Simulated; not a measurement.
# HfSeS monolayer, Janus: modes against uniaxial strain along the armchair direction, normal to a, with the width clamped, part 2 of 2

Aim: how do the optical modes of HfSeS monolayer, Janus shift and split under this strain?

DFT LDA, scalar-relativistic, plane waves, PAW; PAW set soft_1.

So far. Step 4 (Tight relaxation): The largest force component left is 0.22 meV/Å, within the tolerances set.

## 5. Modes at rest

The force constants come from the linear response of the density to a displacement.

The modes at rest are the reference of the series.

Contents of input.yaml:

```yaml
crystal:
  lattice:
    - [3.6190735974, 0.0, 0.0]
    - [-1.8095367987, 3.1342096735, 0.0]
    - [0.0, 0.0, 30.0]
  atoms:
    - { symbol: Hf, position: [0.0, 0.0, 0.3347765706] }
    - { symbol: S, position: [0.3333333333, 0.6666666667, 0.380857134] }
    - { symbol: Se, position: [0.6666666667, 0.3333333333, 0.2810329621] }
  periodic: [true, true, false]
kpoints:
  mp_grid: { grid: [12, 12, 1] }
hamiltonian:
  xc: lda
  pseudopotentials: { kind: paw, paw: { folder: soft_1 }, xc_functional: pbe }
scf:
  occupations: { method: fixed }
output:
  eigenvalues: true
phonons:
  method: dfpt
```

Launch:

```console
> dft run input.yaml --threads 8 --pin off --max-ram 16384MiB --backend cpu --events-out ev --progress --plain --runs-dir out
```

Numbers of over 12 decimals in the logs are rounded to 6 here.

What it wrote:

```text
[...]
Crystal: 3 atoms, lattice volume = 340.288 Å³
Basis set: ecut = 420 eV, 6581 PW (Γ), exchange–correlation on 50×50×432 points (8 copies of the dense FFT grid, shifted against one another)
Bands: 29, of which v1, the nominal top of the filled ones, is band 24 counted from 1 (23 counted from 0)
Symmetry: 6 space group operations
k-points: 43 of 144 (irreducible under 2 space group operations, time reversal used)
[...]
SCF iter   1: F=—  HF=-21735.221775 eV  |F-HF|=—  |Δ(HF+E_count)|=         —  Δρ=2.04e-2  dr2=2.13e0  ethr=3.10e-3  ⟨swp⟩=6.9  Hψ=5916  notcnv=0  defer=121
[...]
SCF iter  14: F=-21734.503909 eV  HF=-21734.503909 eV  |F-HF|=1.31e-10  |Δ(HF+E_count)|=  1.46e-11  Δρ=4.39e-8  dr2=1.49e-11  ethr=1.00e-12  ⟨swp⟩=26.2  Hψ=12669  notcnv=0
SCF 1 converged in 14 iterations: F = -21734.503909 eV  dr2 = 1.49e-11
[...]
DFPT response loops at Γ: preconditioner auto → none (the input reference at scf.mixing.eps_inf says where Resta's filter doesn't serve); β = 0.50; Broyden in place of MSR1
SCF converged after 14 iterations
Free energy (F): -21734.503909 eV
[...]
Internal energy: -21734.503909 eV  (E = F + TS)
E sigma→0 (E₀):  -21734.503909 eV
Fermi energy:    -5.795895 eV
[...]
--- Band table (eV; the first three rows and the last of 43) ---
  k-point 0: bands = [... 20 lower, -8.8479, -7.2301, -5.7959, -5.7959, -4.3724, -4.3724, -3.7506, -1.2700, ... 1 higher]
  k-point 1: bands = [... 20 lower, -8.8091, -7.0457, -6.4375, -6.0657, -4.3323, -4.0586, -3.5387, -1.1437, ... 1 higher]
  k-point 2: bands = [... 20 lower, -8.7190, -7.6329, -6.7404, -6.5071, -4.5312, -3.5039, -3.1597, -1.5377, ... 1 higher]
  k-point 42: bands = [... 20 lower, -9.0687, -8.4801, -8.2818, -7.4812, -3.8381, -3.3089, -2.2548, -1.1472, ... 1 higher]
--- Phonons (Γ-DFPT): 6 representative perturbations + reference, on 43 of 144 k-points (Σ response iterations 27) ---
  k mesh reduced under 2 symmetry operations, with k and −k counted as one. Each operation leaves every solved perturbation unchanged. A smaller set is not used because it would not reduce the number of displacements times k-points to solve
  ASR residual: 1.783e-4 → 0.000e0 eV/Å²; symmetrization residual: 2.523e-5 eV/Å²
  ASR residual per site (eV/Å²): 2.57e-5 1.78e-4 7.60e-5
  Γ frequencies (cm⁻¹): 0.00 0.00 0.00 109.08 109.08 222.66 230.74 230.74 312.24
  non-analytic LO–TO correction: not included (Born effective charges unavailable; polar crystals: no LO–TO splitting at Γ)
```

It took 59 s on 8 threads of Arm Neoverse V1, shared host; peak memory 1.8 GiB; 7.3 min of CPU time.

Numbers from this step:

| Item | Value |
| --- | --- |
| sum-rule residual before enforcement | 1.78e-4 eV/Å² |
| point group | 3m |
| highest optical mode at the zone centre (no LO-TO term) | 312.2 cm⁻¹ |
| lowest optical zone-centre mode | 109.1 cm⁻¹ |

Without the LO-TO term. Patterns of degenerate modes are one choice out of their space. The modes at Γ (shares of kinetic energy by element, %):

```tsv
mode	frequency (cm⁻¹)	symmetry	Hf %	S %	Se %
1	0.0	acoustic	62	11	27
2	0.0	acoustic	62	11	27
3	0.0	acoustic	62	11	27
4	109.1	E	35	3	62
5	109.1	E	35	3	62
6	222.7	A1	24	3	73
7	230.7	E	3	86	11
8	230.7	E	3	86	11
9	312.2	A1	14	86	0
```

Displacements in mode 4 (109.1 cm⁻¹), the largest set to 1:
```
Hf1  0.00 -0.50  0.00
S2   0.00  0.34  0.00
Se3  0.00  1.00  0.00
```

Displacements in mode 6 (222.7 cm⁻¹), the largest set to 1:
```
Hf1  0.00  0.00 -0.38
S2   0.00  0.00 -0.34
Se3  0.00  0.00  1.00
```

Before it was imposed, the acoustic sum rule was missed by 1.8e-4 eV/Å². Small misses are needed for a sound result but don't prove that mesh and cutoff are converged. The lowest optical mode is real, 109 cm⁻¹.

## 6. A member of the series: uniaxial strain of +5 % along the armchair direction, normal to a, with the width clamped

The cell takes a uniaxial strain of +5 % along the armchair direction, normal to a, with the width clamped. The cell is held, and the atoms relax in it.

input.yaml, the sections that differ from step 5:

```yaml
crystal:
  lattice:
    - [3.6190735974, 0.0, 0.0]
    - [-1.8095367987, 3.290920157, 0.0]
    - [0.0, 0.0, 30.0]
  atoms:
    - { symbol: Hf, position: [0.0005836422, 0.0011672843, 0.3348490737] }
    - { symbol: S, position: [0.3302855781, 0.6605711561, 0.3797078468] }
    - { symbol: Se, position: [0.6691307798, 0.3382615595, 0.2821097462] }
  periodic: [true, true, false]
scf:
  occupations: { method: gaussian, width: 0.02 }
output:
  forces: true
  stress: true
  eigenvalues: true
relax:
  adjacent_minimum: "off"
  f_tol: 0.001
  max_steps: 60
# kpoints, hamiltonian: as in step 5
# phonons: removed
```

What it wrote:

```text
[...]
--- Relaxed structure (6 steps of the walk, 5 accepted, 0 SCFs on fresh bases) ---
  F+E_penalty+E_count = -21734.43809100 eV   max|allowed force component| = 5.511e-5 eV/Å
  cell:  # Å, volume = 357.3025 Å³
    - [3.6190735974, 0.0, 0.0]
    - [-1.8095367987, 3.290920157, 0.0]
    - [0.0, 0.0, 30.0]
  atoms:
    - { symbol: Hf, position: [0.000720105, 0.00144021, 0.334872] }
    - { symbol: S, position: [0.329692, 0.659383, 0.379413] }
    - { symbol: Se, position: [0.669588, 0.339176, 0.282382] }
[key lines of the parts left out:]
SCF converged after 6 iterations
Free energy (F): -21734.438091 eV
Fermi energy:    -5.531689 eV
P = ½ c Tr σ = -2.0835 N/m
```

Elapsed: 36 s, on 8 threads; peak memory 1.1 GiB.

Relaxation path:

```tsv
step	energy less that of the first step (eV)	largest force component (eV/Å)
1	0.0000	0.0957
2	0.0014	0.1887
3	-0.0008	0.0126
4	-0.0009	0.0044
5	-0.0009	0.0021
6	-0.0009	0.0001
```

Relaxation step 2 was tried and not accepted.

The run keeps the 2 symmetry operations that it works with, so distortions that break them were not tested.

The relaxed structure:

```
Hf S Se
1.0
     3.61907    0.00000    0.00000
    -1.80954    3.29092    0.00000
     0.00000    0.00000   30.00000
Hf S Se
1 1 1
Direct
  0.00072 0.00144 0.33487
  0.32969 0.65938 0.37941
  0.66959 0.33918 0.28238
```

This step gave:

| Quantity | Value |
| --- | --- |
| gap on the k-mesh | 0.6690 eV |
| area per atom | 3.97 Å² |

The largest force component left is 0.055 meV/Å.

## 7. Modes of this member: uniaxial strain of +5 % along the armchair direction, normal to a, with the width clamped

The zone-centre modes follow for uniaxial strain of +5 % along the armchair direction, normal to a, with the width clamped.

input.yaml, the sections that differ from step 6:

```yaml
crystal:
  lattice:
    - [3.6190735974, 0.0, 0.0]
    - [-1.8095367987, 3.290920157, 0.0]
    - [0.0, 0.0, 30.0]
  atoms:
    - { symbol: Hf, position: [0.0007201054, 0.0014402107, 0.3348715241] }
    - { symbol: S, position: [0.3296916834, 0.6593833667, 0.3794132864] }
    - { symbol: Se, position: [0.6695882113, 0.3391764225, 0.2823818562] }
  periodic: [true, true, false]
scf:
  occupations: { method: fixed }
output:
  eigenvalues: true
phonons:
  method: dfpt
# kpoints, hamiltonian: as in step 6
# relax: removed
```

What it wrote:

```text
zone centre: on kpoints.mp_grid the ground state, and the responses unless they are solved on pairs of k-points, stand on 43 of the mesh's 144 k-points, reduced under 2 symmetry operations, with k and −k counted as one. Each operation leaves every solved displacement unchanged or reverses it
[...]
Crystal: 3 atoms, lattice volume = 357.302 Å³
Basis set: ecut = 420 eV, 6969 PW (Γ), exchange–correlation on 54×54×432 points (8 copies of the dense FFT grid, shifted against one another)
Bands: 29, of which v1, the nominal top of the filled ones, is band 24 counted from 1 (23 counted from 0)
Symmetry: 2 space group operations
k-points: 43 of 144 (time reversal used)
[...]
SCF iter   1: F=—  HF=-21735.213937 eV  |F-HF|=—  |Δ(HF+E_count)|=         —  Δρ=2.06e-2  dr2=2.38e0  ethr=3.10e-3  ⟨swp⟩=6.8  Hψ=5797  notcnv=0  defer=120
[...]
SCF iter  14: F=-21734.438073 eV  HF=-21734.438073 eV  |F-HF|=1.46e-11  |Δ(HF+E_count)|=  1.89e-10  Δρ=3.12e-8  dr2=8.67e-12  ethr=1.00e-12  ⟨swp⟩=9.0  Hψ=7212  notcnv=0
SCF 1 converged in 14 iterations: F = -21734.438073 eV  dr2 = 8.67e-12
[...]
SCF converged after 14 iterations
Free energy (F): -21734.438073 eV
[...]
Internal energy: -21734.438073 eV  (E = F + TS)
E sigma→0 (E₀):  -21734.438073 eV
Fermi energy:    -5.866230 eV
[...]
--- Band table (eV; the first three rows and the last of 43) ---
  k-point 0: bands = [... 20 lower, -8.8938, -7.1257, -6.1708, -5.8662, -4.7342, -4.3338, -3.7543, -1.4100, ... 1 higher]
  k-point 1: bands = [... 20 lower, -8.8540, -7.0121, -6.7431, -6.0829, -4.6168, -4.0726, -3.5395, -1.3435, ... 1 higher]
  k-point 2: bands = [... 20 lower, -8.7535, -7.8257, -6.7411, -6.4645, -4.7136, -3.5815, -3.1334, -1.7631, ... 1 higher]
  k-point 42: bands = [... 20 lower, -9.1194, -8.3578, -8.3013, -7.4552, -4.0380, -3.4505, -2.3385, -1.3938, ... 1 higher]
[...]
ASR residual: 3.558e-5 → 0.000e0 eV/Å²; symmetrization residual: 3.685e-6 eV/Å²
  ASR residual per site (eV/Å²): 6.43e-6 3.56e-5 2.68e-5
  Γ frequencies (cm⁻¹): 0.00 0.00 0.00 101.83 108.58 213.52 223.30 228.48 296.76
[...]
```

Run time: 85 s. Hardware: 8 threads; peak memory 1.9 GiB.

This step gave:

```
sum-rule residual before enforcement                    : 3.56e-5 eV/Å²
point group                                             : m
highest optical mode at the zone centre (no LO-TO term) : 296.8 cm⁻¹
lowest optical zone-centre mode                         : 101.8 cm⁻¹
```

Without the LO-TO term. Patterns of degenerate modes are one choice out of their space. Modes at Γ, with each element's share of the kinetic energy:

```tsv
mode	frequency (cm⁻¹)	symmetry	Hf %	S %	Se %
1	0.0	acoustic	62	11	27
2	0.0	acoustic	62	11	27
3	0.0	acoustic	62	11	27
4	101.8	A'	36	4	60
5	108.6	A''	36	4	60
6	213.5	A'	24	3	72
7	223.3	A'	3	85	13
8	228.5	A''	2	85	13
9	296.8	A'	14	86	0
```

The lowest optical mode is real, 102 cm⁻¹, and the highest lies at 296.8 cm⁻¹.

For the highest optical mode at the zone centre (no LO-TO term), step 5 gave 312 cm⁻¹; this run, with strain 5 %, gives 297 cm⁻¹ (-5 %).

## 8. A member of the series: uniaxial strain of -3 % along the armchair direction, normal to a, with the width clamped

The cell takes a uniaxial strain of -3 % along the armchair direction, normal to a, with the width clamped. The cell is held, and the atoms relax in it.

input.yaml, the sections that differ from step 7:

```yaml
crystal:
  lattice:
    - [3.6190735974, 0.0, 0.0]
    - [-1.8095367987, 3.0401833834, 0.0]
    - [0.0, 0.0, 30.0]
  atoms:
    - { symbol: Hf, position: [-0.0003957943, -0.0007915886, 0.3347525585] }
    - { symbol: S, position: [0.3352852487, 0.6705704975, 0.3814159306] }
    - { symbol: Se, position: [0.6651105456, 0.3302210912, 0.2804981776] }
  periodic: [true, true, false]
scf:
  occupations: { method: gaussian, width: 0.02 }
output:
  forces: true
  stress: true
  eigenvalues: true
relax:
  adjacent_minimum: "off"
  f_tol: 0.001
  max_steps: 60
# kpoints, hamiltonian: as in step 7
# phonons: removed
```

What it wrote:

```text
[...]
Crystal: 3 atoms, lattice volume = 330.079 Å³
Basis set: ecut = 420 eV, 6389 PW (Γ)
Bands: 29, of which v1, the nominal top of the filled ones, is band 24 counted from 1 (23 counted from 0)
Symmetry: 2 space group operations
[...]
k-points: 43 of 144 (time reversal used)
[...]
--- Relaxed structure (6 steps of the walk, 5 accepted, 0 SCFs on fresh bases) ---
  F+E_penalty+E_count = -21734.47742363 eV   max|allowed force component| = 2.779e-4 eV/Å
  cell:  # Å, volume = 330.0794 Å³
    - [3.6190735974, 0.0, 0.0]
    - [-1.8095367987, 3.0401833834, 0.0]
    - [0.0, 0.0, 30.0]
  atoms:
    - { symbol: Hf, position: [-0.000660743, -0.00132149, 0.334744] }
    - { symbol: S, position: [0.336379, 0.672757, 0.381692] }
    - { symbol: Se, position: [0.664282, 0.328564, 0.280231] }
[key lines of the parts left out:]
SCF converged after 6 iterations
Free energy (F): -21734.477424 eV
Fermi energy:    -5.444952 eV
P = ½ c Tr σ = 1.5467 N/m
```

The job ended after 37 s (8 threads; peak memory 1 GiB).

The steps of the relaxation:

```tsv
step	energy less that of the first step (eV)	largest force component (eV/Å)
1	0.0000	0.1074
2	0.0005	0.1743
3	-0.0011	0.0127
4	-0.0012	0.0062
5	-0.0012	0.0020
6	-0.0012	0.0003
```

Relaxation step 2 was tried and not accepted.

Forces are held to the 2 operations that the run works with; a distortion that breaks them can't arise in this run.

The atoms that moved most (Å):

```tsv
atom	dx	dy	dz	length
S2	0.000	0.007	0.008	0.011
Se3	0.000	-0.005	-0.008	0.009
```

The relaxed structure:

```xyz
3
Lattice="3.6191 0.0000 0.0000 -1.8095 3.0402 0.0000 0.0000 0.0000 30.0000" Properties=species:S:1:pos:R:3
Hf    0.0000   -0.0040   10.0423
S     0.0000    2.0453   11.4507
Se    1.8095    0.9989    8.4069
```

Numbers from this step:

- gap on the k-mesh: 0.1892 eV
- area per atom: 3.668 Å²

The largest force component left is 0.40 meV/Å.

## 9. Modes of this member: uniaxial strain of -3 % along the armchair direction, normal to a, with the width clamped

The zone-centre modes follow for uniaxial strain of -3 % along the armchair direction, normal to a, with the width clamped.

input.yaml, the sections that differ from step 8:

```yaml
crystal:
  lattice:
    - [3.6190735974, 0.0, 0.0]
    - [-1.8095367987, 3.0401833834, 0.0]
    - [0.0, 0.0, 30.0]
  atoms:
    - { symbol: Hf, position: [-0.0006607428, -0.0013214856, 0.3347444788] }
    - { symbol: S, position: [0.3363787365, 0.672757473, 0.3816915666] }
    - { symbol: Se, position: [0.6642820064, 0.3285640128, 0.2802306212] }
  periodic: [true, true, false]
output:
  eigenvalues: true
phonons:
  method: dfpt
# kpoints, hamiltonian, scf: as in step 8
# relax: removed
```

What it wrote:

```text
[...]
Crystal: 3 atoms, lattice volume = 330.079 Å³
Basis set: ecut = 420 eV, 6389 PW (Γ), exchange–correlation on 60×60×432 points (8 copies of the dense FFT grid, shifted against one another)
Bands: 29, of which v1, the nominal top of the filled ones, is band 24 counted from 1 (23 counted from 0)
Symmetry: 2 space group operations
k-points: 43 of 144 (time reversal used)
[...]
k-point 2: bands = [... 20 lower, -8.6872, -7.4880, -6.7204, -6.5225, -4.4007, -3.4627, -3.2142, -1.4104, ... 1 higher]
  k-point 42: bands = [... 20 lower, -9.0314, -8.5565, -8.2562, -7.4843, -3.7071, -3.2372, -2.2022, -1.0091, ... 1 higher]
[...]
ASR residual: 3.573e-5 → 0.000e0 eV/Å²; symmetrization residual: 3.089e-6 eV/Å²
  ASR residual per site (eV/Å²): 1.41e-5 2.32e-5 3.57e-5
  Γ frequencies (cm⁻¹): 0.00 0.00 0.00 105.85 105.96 228.14 231.53 232.11 321.96
[...]
[key lines of the parts left out:]
SCF converged after 15 iterations
Free energy (F): -21734.477366 eV
Fermi energy:    -5.444999 eV
```

Run time: 72 s. Hardware: 8 threads; peak memory 1.8 GiB; 8.9 min of CPU time.

This step gave:

```yaml
sum_rule_residual_before_enforcement: 3.57e-5 eV/Å²
highest_optical_mode_at_the_zone_centre_no_lo_to_term: 322.0 cm⁻¹
lowest_optical_zone_centre_mode: 105.8 cm⁻¹
```

Without the LO-TO term. Patterns of degenerate modes are one choice out of their space. The modes at Γ (shares of kinetic energy by element, %):

```tsv
mode	frequency (cm⁻¹)	symmetry	Hf %	S %	Se %
1	0.0	acoustic	62	11	27
2	0.0	acoustic	62	11	27
3	0.0	acoustic	62	11	27
4	105.8	A'	35	3	62
5	106.0	A''	35	3	62
6	228.1	A'	23	4	72
7	231.5	A'	3	85	12
8	232.1	A''	3	86	10
9	322.0	A'	15	85	0
```

The lowest optical mode is real, 106 cm⁻¹, and the highest lies at 322.0 cm⁻¹.

## 10. The series together

The members are set side by side, also those not shown above.

Energies are extrapolated to zero smearing, and E0 is that at rest; the cell is clamped and the atoms are relaxed. State of the crystal along the series:

```tsv
strain (%)	E - E0 (meV/atom)	gap on mesh (eV)
-3	8.844	0.1892
-2	3.878	0.3043
-1	0.9573	0.4161
0	0	0.5244
1	0.9333	0.5551
2	3.675	0.5849
3	8.143	0.6137
4	14.27	0.6418
5	21.95	0.669
```

Optical modes are counted from below at rest and tracked from member to member by their patterns, and modes that stay within 0.3 cm⁻¹ of each other stand once; labels, where given, are those at rest, then, where named, those of the strained cell; the cell is clamped and the atoms are relaxed. Optical modes along the series:

```tsv
strain (%)	optical mode 1 E to A' single part (cm⁻¹)	optical mode 2 E to A'' single part (cm⁻¹)	optical mode 3 A1 to A' (cm⁻¹)	optical mode 4 E to A' single part (cm⁻¹)	optical mode 5 E to A'' single part (cm⁻¹)	optical mode 6 A1 to A' (cm⁻¹)
-3	105.8	106	228.1	231.5	232.1	322
-2	107.7	107.4	226.3	231.6	231.6	318.7
-1	108.8	108.4	224.5	231.4	231.2	315.5
0	109.1	109.1	222.7	230.7	230.7	312.2
1	108.8	109.4	220.8	229.8	230.3	309
2	107.8	109.5	219	228.6	229.9	305.9
3	106.3	109.4	217.1	227	229.4	302.8
4	104.3	109.1	215.3	225.3	228.9	299.7
5	101.8	108.6	213.5	223.3	228.5	296.8
```

Value and slope at zero strain of a cubic (a lower polynomial where under five rows exist) through the rows within 2 % of rest. Slopes at rest:

```tsv
mode	frequency (cm⁻¹)	shift per percent of strain (cm⁻¹)
optical mode 1 E to A' single part	109.1	-0.01
optical mode 2 E to A'' single part	109.1	0.48
optical mode 3 A1 to A'	222.7	-1.85
optical mode 4 E to A' single part	230.7	-0.82
optical mode 5 E to A'' single part	230.7	-0.41
optical mode 6 A1 to A'	312.2	-3.23
```

## 11. Summary of results

| Item | Value |
| --- | --- |
| members | 9 |
| highest optical mode at the zone centre (no LO-TO term), at rest | 312.2 cm⁻¹ |
| optical mode 3 A1 to A', shift per percent | -1.85 cm⁻¹ |
| optical mode 4 E to A' single part, shift per percent | -0.82 cm⁻¹ |
| optical mode 5 E to A'' single part, shift per percent | -0.41 cm⁻¹ |
| optical mode 6 A1 to A', shift per percent | -3.23 cm⁻¹ |

What this shows: The strain lowers the symmetry: the level at 230.7 cm⁻¹ splits, into 223.3 and 228.5 cm⁻¹ at +5 %. Within 2 % of rest optical mode 1 E to A' single part, optical mode 2 E to A'' single part and optical mode 4 E to A' single part bend away from a straight line, so a single slope holds only near rest. The fastest shift in the table of slopes is -3.2 cm⁻¹ for each percent (optical mode 6 A1 to A'). The width is clamped, so the contraction across the strain that a free sheet shows is left out. These are harmonic frequencies at zero temperature: anharmonic shifts, linewidths and thermal expansion are left out. Spin-orbit coupling is left out, which can matter for the heavy elements here. The starting cell was built on a prototype and not taken from a measurement. The PAW files were made for PBE; the program adapts parts of them to the functional of the run, but their partial waves stay those of PBE, an approximation that was not tested in this session. Only the zone centre was solved, so an instability at another wavevector cannot show here. In a sheet the LO-TO splitting vanishes at the zone centre, so no such term is missing here.

[Logs are printed without paths, hosts, clocks, repeated set-up lines and the standing remarks that a program may print on its own settings, such as how far it seeks lower states.]

[Hosts, paths, dates, database ids (printed as entryN), source tags and the programs' standing remarks are cut or masked in the printed files.]
